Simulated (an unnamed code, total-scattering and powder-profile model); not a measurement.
# Cell from a noisy scan: CrCoO2

Simulated profile: kinematic lines, pseudo-Voigt shape with a Gaussian part from the instrument and a Lorentzian part 0.9λ/(D cos θ) + 4ε tan θ from the sample; no absorption or asymmetry.

Set-up: Cu Kα1+Kα2 X-rays, λ = 1.5406 Å (Kα1); 5° to 140° in steps of 0.01°; instrument width H² = U tan²θ + V tan θ + W with U = 0.00756, V = -0.00375, W = 0.00814 deg²; strongest peak 30000 counts, Poisson noise, background 2 % of it at low angle. The phase is pure CrCoO2. A made-up structure: cell and coordinates come from a PBEsol relaxation of a made-up starting structure. Peaks picked from the smoothed scan:

```tsv
2θ (°)	height	FWHM (°)
15.493	2.7	0.120
31.279	37.7	0.170
36.232	9.2	0.179
37.392	100.0	0.192
41.745	32.1	0.210
44.769	1.5	0.236
47.678	1.2	0.240
56.463	20.3	0.277
64.394	12.8	0.315
65.223	2.7	0.279
65.965	10.7	0.309
73.329	6.4	0.380
76.886	4.0	0.403
79.756	2.0	0.410
88.850	1.2	0.468
90.880	2.2	0.480
98.563	2.4	1.010
99.253	2.0	0.159
102.832	1.0	0.534
109.961	2.0	0.669
112.921	1.1	0.635
125.672	1.6	0.562
136.788	1.6	1.137
```

Picked widths are read at half the prominence, so those of peaks with close neighbours or at the end of the range are artefacts. Each line has a Kα2 partner, which isn't picked apart here.

**Task.** Index the well-separated peaks and refine the cell.

On hexagonal axes (1/d² = 4(h² + hk + k²)/(3a²) + l²/c²) the peaks free of neighbours at other d are 31.279° = 006, 36.232° = 101, 37.392° = 012, 41.745° = 104, 56.463° = 018, 64.394° = 110, 65.223° = 0 0 12, 65.965° = 1 0 10, 73.329° = 116, 79.756° = 024, 88.850° = 0 1 14, 90.880° = 208, 102.832° = 1 0 16, 112.921° = 214, 125.672° = 128. Least squares on the picked positions gives a = 2.8912 Å, c = 17.1510 Å, r.m.s. 0.0084° in 2θ. The other picked peaks are weak, overlap or lie at the end of the range, and are left out of the fit. Where Kα1 and Kα2 aren't resolved the maximum lies above the Kα1 position, which biases the cell low.

The simulation used a = 2.8913 Å, c = 17.1507 Å in R-3m, with microstrain 0.001; 31 lines above 0.2 % of the strongest lie in the range and 23 maxima were picked. The fitted edges miss the true ones by up to 0.0003 Å.

All indices obey -h+k+l=3n, so the lattice is rhombohedrally centred (R). The space group sets no further condition on zones or rows. Absences alone leave R3, R-3, R32, R3m and R-3m; intensities must choose among them.

Cost of the run (unnamed code, cell relaxation, PBEsol, spin-polarised, CrCoO2, 4 atoms, k-mesh 11×11×11, cutoff 420 eV): 51 s of wall time on 4 threads of Intel Xeon Platinum 8488C (Sapphire Rapids), shared host.

[Logs are printed without paths, hosts, clocks, repeated set-up lines and the standing remarks that a program may print on its own settings, such as how far it seeks lower states.]

[A formula made up here can match a known compound.]
